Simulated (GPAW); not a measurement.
# Local fields in the sheet polarisability of WSeS (2H monolayer (Janus))

Wanted: the sheet polarisability of WSeS (2H monolayer (Janus)), with cost.

Program: GPAW 26.7.0. Level of theory: PBE and many-body steps on it, plane waves. Results are calculated unless marked as measured.

**1. The starting structure**

The cell holds 3 atoms: 1 W, 1 S and 1 Se. Cell: a = 3.251 Å, b = 3.251 Å, c = 14.600 Å, α = 90.0°, β = 90.0°, γ = 120.0°. Vacuum lies along c.

Coordinates:

```cif
data_structure
_symmetry_space_group_name_H-M 'P 1'
_symmetry_Int_Tables_number 1
_cell_length_a 3.2510
_cell_length_b 3.2510
_cell_length_c 14.6000
_cell_angle_alpha 90.000
_cell_angle_beta 90.000
_cell_angle_gamma 120.000
_cell_volume 133.63
loop_
_atom_site_label
_atom_site_type_symbol
_atom_site_fract_x
_atom_site_fract_y
_atom_site_fract_z
_atom_site_occupancy
W1 W 0.33333 0.66667 0.50401 1
S2 S 0.66667 0.33333 0.60937 1
Se3 Se 0.66667 0.33333 0.38662 1
```

The structure was relaxed with PBE. The runs that relaxed it are not among those shown. Spin-orbit coupling is left out unless a step names it.

**2. Empty states on the mesh, 18×18×1 mesh, 177 bands**

This step: GPAW 26.7.0; DFT, PBE, plane waves, PAW.

The sums over transitions need many empty states on a uniform mesh; this step solves for them.

The input, run.py:

```python
import json
import numpy as np
from gpaw.mpi import world
from gpaw import GPAW

calc = GPAW('gs.gpw').fixed_density(kpts={'size': (18, 18, 1), 'gamma': True},
    nbands=206,
    convergence={'bands': 177},
    txt='nscf.txt')
calc.write('full.gpw', mode='all')
res = {}
kpts = calc.get_ibz_k_points()
res['kpts'] = kpts
res['eigenvalues'] = [calc.get_eigenvalues(kpt=k) for k in range(len(kpts))]
res['n_electrons'] = calc.get_number_of_electrons()

if world.rank == 0:
    with open('result.json', 'w') as f:
        json.dump(res, f, default=lambda x: x.tolist())
```

Run with:

```console
$ mpirun -n 4 gpaw python run.py
```

Numbers of over 12 decimals in the logs are rounded to 6 here.

What it wrote:

```text
Diagonalizing LCAO Hamiltonian
Converting LCAO to pw mode
convergence criteria:
- Maximum integral of absolute [eigenst]ate change: 4e-08 eV^2 / valence electron
maximum number of iterations: 100

SCF iterations
|iter     |     time |      energy | eigst |  dens |
|iter:   1|  |             | +4.26 |       |
|iter:   2|  |             | +3.08 |       |
|iter:   3|  |             | +1.95 |       |
[...]
|iter:  13|  |             | -6.57 |       |
|iter:  14|  |             | -7.04 |       |
|iter:  15|  |             | -7.49c|       |
SCF steps: 15
  __  _  _
 | _ |_)|_||  |
 |__||  | ||/\| - 26.7.0

Input parameters:
  mode=PW(ecut=450.000000),
  convergence={'bands': 177},
  gpts=array([16, 16, 72]),
  kpts=MonkhorstPack(size=(18, 18, 1), gamma=True),
  maxiter=100,
  nbands=206,
  occupations=Occupations(name='fermi-dirac', width=0.001, fixmagmom=False),
  parallel={},
  xc=XC(name='PBE')
# Writing to full.gpw (mode='all')
  [... matrices ...]

timing:  # [seconds]
  Total: 0.123  # ━━━━━━━━━━━━━━━━━━━━━━━━━━━━━━━━━━━━━━━━━━━━━━━━━━━━━━━━━━━
```

It took 3.1 min on 4 MPI ranks of Arm Neoverse V1, shared host; peak memory 1.2 GiB.

Numbers from this step:

```yaml
gap: 1.700 eV
k_of_the_valence_top: 0.3333, 0.3333, 0
k_of_the_conduction_bottom: 0.3333, 0.3333, 0
least_direct_gap: 1.700 eV
k_points_computed: 37
lowest_point_of_the_top_converged_band_above_the_valence_top: 62.8727 eV
```

On this mesh the gap is 1.700 eV.

**3. RPA response**

The response function is computed on a frequency grid, with local fields up to the given cutoff.

This step: linear response, RPA, on PBE, plane waves, PAW.

The input, run.py:

```python
import json
import numpy as np
from gpaw.mpi import world
from gpaw.response.df import DielectricFunction

df = DielectricFunction('full.gpw',
    ecut=50,
    nbands=177,
    eta=0.2,
    frequencies={'type': 'nonlinear', 'domega0': 0.05, 'omega2': 10.0},
    intraband=False,
    truncation='2D',
    txt='df.txt')
res = {'optical': {}, 'eels': []}
for d in 'x':
    y0, y = df.get_polarizability(direction=d, xc='RPA', filename=None)
    res['optical'][d] = [y0.real, y0.imag, y.real, y.imag]
res['w'] = df.get_frequencies()
for q_c in [[0.0555555556, 0, 0], [0.2222222222, 0, 0], [0.5, 0, 0], [0.7777777778, 0, 0], [1.2222222222, 0, 0]]:
    res['eels'].append(df.get_eels_spectrum(q_c=q_c, xc='RPA', filename=None))

if world.rank == 0:
    with open('result.json', 'w') as f:
        json.dump(res, f, default=lambda x: x.tolist())
```

Run with:

```console
$ mpirun -n 4 gpaw python run.py
```

What it wrote:

```text
Using integrator: PointIntegrator
NonLinearFrequencyDescriptor(from 0.000 to 140.403 eV, 413 points)
Nonperiodic BCs:  [False False  True]
Using integrator: PointIntegrator
NonLinearFrequencyDescriptor(from 0.000 to 140.403 eV, 413 points)
Nonperiodic BCs:  [False False  True]

Calculating chi0 body with:
    Ground state adapter containing:
    Number of spins: 1
    Number of kpoints: 324
    Number of irreducible kpoints: 37
    Number of completely occupied states: 13
    Number of partially occupied states: 13
    Occupied states memory: 3.65625 M / cpu

    Linear response parametrization:
    q_c: [0.0, 0.0, 0.0]
    Number of frequency points: 413
    Planewave cutoff: 50.0
    Number of bands: 177
    Number of planewaves: 95
    Broadening (eta): 0.2
    comm.size: 4
    kncomm.size: 4
    blockcomm.size: 1

    Memory estimate of potentially large arrays:
        chi0_wGG: 56.874466 M / cpu
Integrating chi0 body.

Symmetries of q_c:
    Direct symmetries (Uq -> q): 6
    Indirect symmetries (TUq -> q): 6
In total 12 allowed symmetries.

  [... matrices ...]
37 groups of equivalent kpoints. 88.580247% reduction.

Integral kind: spectral function

Calculating chi0 optical extensions with:
    Ground state adapter containing:
    Number of spins: 1
    Number of kpoints: 324
    Number of irreducible kpoints: 37
    Number of completely occupied states: 13
    Number of partially occupied states: 13
    Occupied states memory: 3.65625 M / cpu

    Linear response parametrization:
    Number of frequency points: 413
    Planewave cutoff: 50.0
    Number of bands: 177
    Number of planewaves: 95
    Broadening (eta): 0.2
Integrating chi0 head and wings.

Symmetries of q_c:
    Direct symmetries (Uq -> q): 6
    Indirect symmetries (TUq -> q): 6
In total 12 allowed symmetries.

  [... matrices ...]
37 groups of equivalent kpoints. 88.580247% reduction.

Integral kind: spectral function wings

Calculating chi0 body with:
    Ground state adapter containing:
    Number of spins: 1
    Number of kpoints: 324
    Number of irreducible kpoints: 37
    Number of completely occupied states: 13
    Number of partially occupied states: 13
    Occupied states memory: 3.65625 M / cpu

    Linear response parametrization:
    q_c: [0.0555555556, 0.0, 0.0]
    Number of frequency points: 413
    Planewave cutoff: 50.0
    Number of bands: 177
    Number of planewaves: 95
    Broadening (eta): 0.2
    comm.size: 4
    kncomm.size: 4
    blockcomm.size: 1

    Memory estimate of potentially large arrays:
        chi0_wGG: 56.874466 M / cpu
Integrating chi0 body.

Symmetries of q_c:
    Direct symmetries (Uq -> q): 2
    Indirect symmetries (TUq -> q): 0
In total 2 allowed symmetries.

  [... matrices ...]
171 groups of equivalent kpoints. 47.222222% reduction.

Integral kind: spectral function

[... 4 further calls ...]
```

Run time: 2 min. Hardware: 4 MPI ranks; peak memory 2.1 GiB; 7.8 min of CPU time.

This step gave:

```yaml
static_polarisability_of_the_sheet_a: 6.098
the_same_without_local_fields: 6.457
```

The static value is 6.10.

RPA, broadening 0.2 eV. Im polarisability of the sheet against photon energy; read off at these points:

| photon energy (eV) | xx, no local fields (Å) | xx, local fields (Å) |
| --- | --- | --- |
| 0.0 | 0 | 0 |
| 2.0 | 3.24 | 2.80 |
| 3.0 | 8.37 | 8.49 |
| 3.2 | 8.14 | 8.85 |
| 4.0 | 7.51 | 7.47 |
| 6.0 | 4.42 | 4.02 |
| 8.0 | 2.15 | 2.05 |
| 10.0 | 2.06 | 1.76 |
| 12.0 | 1.53 | 1.31 |
| 14.0 | 0.972 | 0.839 |
| 16.0 | 0.579 | 0.535 |
| 18.0 | 0.295 | 0.487 |
| 20.0 | 0.169 | 0.280 |
| 22.0 | 0.117 | 0.189 |
| 24.0 | 0.0765 | 0.131 |
| 26.0 | 0.0623 | 0.0851 |
| 28.0 | 0.0487 | 0.0626 |
| 30.0 | 0.0384 | 0.0476 |
| 32.0 | 0.0404 | 0.0428 |
| 34.0 | 0.0343 | 0.0325 |
| 36.0 | 0.0304 | 0.0270 |
| 38.0 | 0.0333 | 0.0235 |

**4. RPA response, local-field cutoff (18×18×1 mesh, 177 bands, screening to 100 eV, broadening 0.2 eV)**

Edit run.py of step 3 so:

```diff
@@ -6,3 +6,3 @@
 df = DielectricFunction('full.gpw',
-    ecut=50,
+    ecut=100,
     nbands=177,
@@ -18,3 +18,3 @@
 res['w'] = df.get_frequencies()
-for q_c in [[0.0555555556, 0, 0], [0.2222222222, 0, 0], [0.5, 0, 0], [0.7777777778, 0, 0], [1.2222222222, 0, 0]]:
+for q_c in [[0.5, 0, 0]]:
     res['eels'].append(df.get_eels_spectrum(q_c=q_c, xc='RPA', filename=None))
```

Run with:

```console
$ mpirun -n 4 gpaw python run.py
```

What it wrote:

```text
Using integrator: PointIntegrator
NonLinearFrequencyDescriptor(from 0.000 to 140.403 eV, 413 points)
Nonperiodic BCs:  [False False  True]
Using integrator: PointIntegrator
NonLinearFrequencyDescriptor(from 0.000 to 140.403 eV, 413 points)
Nonperiodic BCs:  [False False  True]

Calculating chi0 body with:
    Ground state adapter containing:
    Number of spins: 1
    Number of kpoints: 324
    Number of irreducible kpoints: 37
    Number of completely occupied states: 13
    Number of partially occupied states: 13
    Occupied states memory: 3.65625 M / cpu

    Linear response parametrization:
    q_c: [0.0, 0.0, 0.0]
    Number of frequency points: 413
    Planewave cutoff: 100.0
    Number of bands: 177
    Number of planewaves: 305
    Broadening (eta): 0.2
    comm.size: 4
    kncomm.size: 4
    blockcomm.size: 1

    Memory estimate of potentially large arrays:
        chi0_wGG: 586.232376 M / cpu
Integrating chi0 body.

Symmetries of q_c:
    Direct symmetries (Uq -> q): 6
    Indirect symmetries (TUq -> q): 6
In total 12 allowed symmetries.

  [... matrices ...]
37 groups of equivalent kpoints. 88.580247% reduction.

Integral kind: spectral function

Calculating chi0 optical extensions with:
    Ground state adapter containing:
    Number of spins: 1
    Number of kpoints: 324
    Number of irreducible kpoints: 37
    Number of completely occupied states: 13
    Number of partially occupied states: 13
    Occupied states memory: 3.65625 M / cpu

    Linear response parametrization:
    Number of frequency points: 413
    Planewave cutoff: 100.0
    Number of bands: 177
    Number of planewaves: 305
    Broadening (eta): 0.2
Integrating chi0 head and wings.

Symmetries of q_c:
    Direct symmetries (Uq -> q): 6
    Indirect symmetries (TUq -> q): 6
In total 12 allowed symmetries.

  [... matrices ...]
37 groups of equivalent kpoints. 88.580247% reduction.

Integral kind: spectral function wings

Calculating chi0 body with:
    Ground state adapter containing:
    Number of spins: 1
    Number of kpoints: 324
    Number of irreducible kpoints: 37
    Number of completely occupied states: 13
    Number of partially occupied states: 13
    Occupied states memory: 3.65625 M / cpu

    Linear response parametrization:
    q_c: [0.5, 0.0, 0.0]
    Number of frequency points: 413
    Planewave cutoff: 100.0
    Number of bands: 177
    Number of planewaves: 298
    Broadening (eta): 0.2
    comm.size: 4
    kncomm.size: 4
    blockcomm.size: 1

    Memory estimate of potentially large arrays:
        chi0_wGG: 559.632141 M / cpu
Integrating chi0 body.

Symmetries of q_c:
    Direct symmetries (Uq -> q): 2
    Indirect symmetries (TUq -> q): 2
In total 4 allowed symmetries.

  [... matrices ...]
91 groups of equivalent kpoints. 71.913580% reduction.

Integral kind: spectral function
```

The job ended after 57 s (4 MPI ranks; peak memory 8.1 GiB).

This step gave:

| Item | Value |
| --- | --- |
| static polarisability of the sheet (Å) | 5.910 |
| the same without local fields | 6.457 |

The static value is 5.91.

**5. RPA response, fewer bands (18×18×1 mesh, 15 bands, screening to 50 eV, broadening 0.2 eV)**

Edit run.py of step 4 so:

```diff
@@ -6,4 +6,4 @@
 df = DielectricFunction('full.gpw',
-    ecut=100,
-    nbands=177,
+    ecut=50,
+    nbands=15,
     eta=0.2,
@@ -18,3 +18,3 @@
 res['w'] = df.get_frequencies()
-for q_c in [[0.5, 0, 0]]:
+for q_c in []:
     res['eels'].append(df.get_eels_spectrum(q_c=q_c, xc='RPA', filename=None))
```

Run with:

```console
$ mpirun -n 4 gpaw python run.py
```

What it wrote:

```text
Using integrator: PointIntegrator
NonLinearFrequencyDescriptor(from 0.000 to 77.361 eV, 369 points)
Nonperiodic BCs:  [False False  True]
Using integrator: PointIntegrator
NonLinearFrequencyDescriptor(from 0.000 to 77.361 eV, 369 points)
Nonperiodic BCs:  [False False  True]

Calculating chi0 body with:
    Ground state adapter containing:
    Number of spins: 1
    Number of kpoints: 324
    Number of irreducible kpoints: 37
    Number of completely occupied states: 13
    Number of partially occupied states: 13
    Occupied states memory: 3.65625 M / cpu

    Linear response parametrization:
    q_c: [0.0, 0.0, 0.0]
    Number of frequency points: 369
    Planewave cutoff: 50.0
    Number of bands: 15
    Number of planewaves: 95
    Broadening (eta): 0.2
    comm.size: 4
    kncomm.size: 4
    blockcomm.size: 1

    Memory estimate of potentially large arrays:
        chi0_wGG: 50.815201 M / cpu
Integrating chi0 body.

Symmetries of q_c:
    Direct symmetries (Uq -> q): 6
    Indirect symmetries (TUq -> q): 6
In total 12 allowed symmetries.

  [... matrices ...]
37 groups of equivalent kpoints. 88.580247% reduction.

Integral kind: spectral function

Calculating chi0 optical extensions with:
    Ground state adapter containing:
    Number of spins: 1
    Number of kpoints: 324
    Number of irreducible kpoints: 37
    Number of completely occupied states: 13
    Number of partially occupied states: 13
    Occupied states memory: 3.65625 M / cpu

    Linear response parametrization:
    Number of frequency points: 369
    Planewave cutoff: 50.0
    Number of bands: 15
    Number of planewaves: 95
    Broadening (eta): 0.2
Integrating chi0 head and wings.

Symmetries of q_c:
    Direct symmetries (Uq -> q): 6
    Indirect symmetries (TUq -> q): 6
In total 12 allowed symmetries.

  [... matrices ...]
37 groups of equivalent kpoints. 88.580247% reduction.

Integral kind: spectral function wings
```

Wall time 5 s (4 MPI ranks); peak memory 1.4 GiB; 20 s of CPU time.

This step gave:

```
static polarisability of the sheet (Å) : 3.929
the same without local fields          : 4.122
```

**6. RPA response, scissors (18×18×1 mesh, 177 bands, screening to 50 eV, broadening 0.2 eV)**

Edit run.py of step 5 so:

```diff
@@ -7,3 +7,3 @@
     ecut=50,
-    nbands=15,
+    nbands=177,
     eta=0.2,
@@ -12,2 +12,3 @@
     truncation='2D',
+    eshift=1.0,
     txt='df.txt')
```

Run with:

```console
$ mpirun -n 4 gpaw python run.py
```

What it wrote:

```text
Using integrator: PointIntegrator
NonLinearFrequencyDescriptor(from 0.000 to 140.403 eV, 413 points)
Nonperiodic BCs:  [False False  True]
Using integrator: PointIntegrator
NonLinearFrequencyDescriptor(from 0.000 to 140.403 eV, 413 points)
Nonperiodic BCs:  [False False  True]

Calculating chi0 body with:
    Ground state adapter containing:
    Number of spins: 1
    Number of kpoints: 324
    Number of irreducible kpoints: 37
    Number of completely occupied states: 13
    Number of partially occupied states: 13
    Occupied states memory: 3.65625 M / cpu

[...]
Ground state adapter containing:
    Number of spins: 1
    Number of kpoints: 324
    Number of irreducible kpoints: 37
    Number of completely occupied states: 13
    Number of partially occupied states: 13
    Occupied states memory: 3.65625 M / cpu

    Linear response parametrization:
    Number of frequency points: 413
    Planewave cutoff: 50.0
    Number of bands: 177
    Number of planewaves: 95
    Broadening (eta): 0.2
Integrating chi0 head and wings.

Symmetries of q_c:
    Direct symmetries (Uq -> q): 6
    Indirect symmetries (TUq -> q): 6
In total 12 allowed symmetries.

  [... matrices ...]
37 groups of equivalent kpoints. 88.580247% reduction.

Integral kind: spectral function wings
```

Elapsed: 16 s, on 4 MPI ranks; peak memory 1.9 GiB.

Numbers from this step:

- static polarisability of the sheet (Å): 4.880
- the same without local fields: 5.135

The static value is 4.88.

**7. RPA response, unknown integration mode (18×18×1 mesh, 177 bands, screening to 30 eV, broadening 0.2 eV)**

Edit run.py of step 6 so:

```diff
@@ -6,3 +6,3 @@
 df = DielectricFunction('full.gpw',
-    ecut=50,
+    ecut=30,
     nbands=177,
@@ -12,3 +12,3 @@
     truncation='2D',
-    eshift=1.0,
+    integrationmode='gaussian',
     txt='df.txt')
```

Run with:

```console
$ mpirun -n 4 gpaw python run.py
```

What it wrote:

```text

--- the script ended with ---
ValueError: Integration mode "gaussian" not implemented.
```

Elapsed: 12 s, on 4 MPI ranks; peak memory 0.62 GiB.

The run stopped with an error after 12 s.

The program's words: ValueError: Integration mode "gaussian" not implemented.

The fault put into this input: unknown integration mode.

**8. The runs together**

Times are wall times on 4 MPI ranks of Arm Neoverse V1, shared host, good to a factor of about two.

The polarisability of a sheet is α = (ε − 1) L / 4π, with L the height of the cell, and does not depend on L.

| run | static polarisability (Å) | without local fields | time |
| --- | --- | --- | --- |
| RPA response | 6.10 | 6.46 | 2 min |
| RPA response, local-field cutoff (18×18×1 mesh, 177 bands, screening to 100 eV, broadening 0.2 eV) | 5.91 | 6.46 | 57 s |
| RPA response, fewer bands (18×18×1 mesh, 15 bands, screening to 50 eV, broadening 0.2 eV) | 3.93 | 4.12 | 5 s |
| RPA response, scissors (18×18×1 mesh, 177 bands, screening to 50 eV, broadening 0.2 eV) | 4.88 | 5.13 | 16 s |

**9. Results**

- RPA response: static polarisability (Å) 6.10
- RPA response, local-field cutoff (18×18×1 mesh, 177 bands, screening to 100 eV, broadening 0.2 eV): static polarisability (Å) 5.91
- RPA response, fewer bands (18×18×1 mesh, 15 bands, screening to 50 eV, broadening 0.2 eV): static polarisability (Å) 3.93
- RPA response, scissors (18×18×1 mesh, 177 bands, screening to 50 eV, broadening 0.2 eV): static polarisability (Å) 4.88

**Reading.** In the optical limit the electronic static polarisability (Å) is 6.10, against 6.46 without local fields. RPA response, local-field cutoff (18×18×1 mesh, 177 bands, screening to 100 eV, broadening 0.2 eV): static polarisability (Å) = 5.91. RPA response, fewer bands (18×18×1 mesh, 15 bands, screening to 50 eV, broadening 0.2 eV): static polarisability (Å) = 3.93. RPA response, scissors (18×18×1 mesh, 177 bands, screening to 50 eV, broadening 0.2 eV): static polarisability (Å) = 4.88. ε(0) converges slowly with a Γ-centred mesh, and this one is not shown settled. Unless a shift is named, the levels are those of the density functional, and only a kernel with a long-range part can bind an exciton.

[Paths, hosts, dates, memory and timing lines, banners, echoed tables and standing remarks are left out of the program output.]

[Logs are printed without paths, hosts, clocks, repeated set-up lines and the standing remarks that a program may print on its own settings, such as how far it seeks lower states.]

[Runs of the session that timed out or met a known fault of the program may be left out.]

[Hosts, paths, dates, database ids (printed as entryN), source tags and the programs' standing remarks are cut or masked in the printed files.]
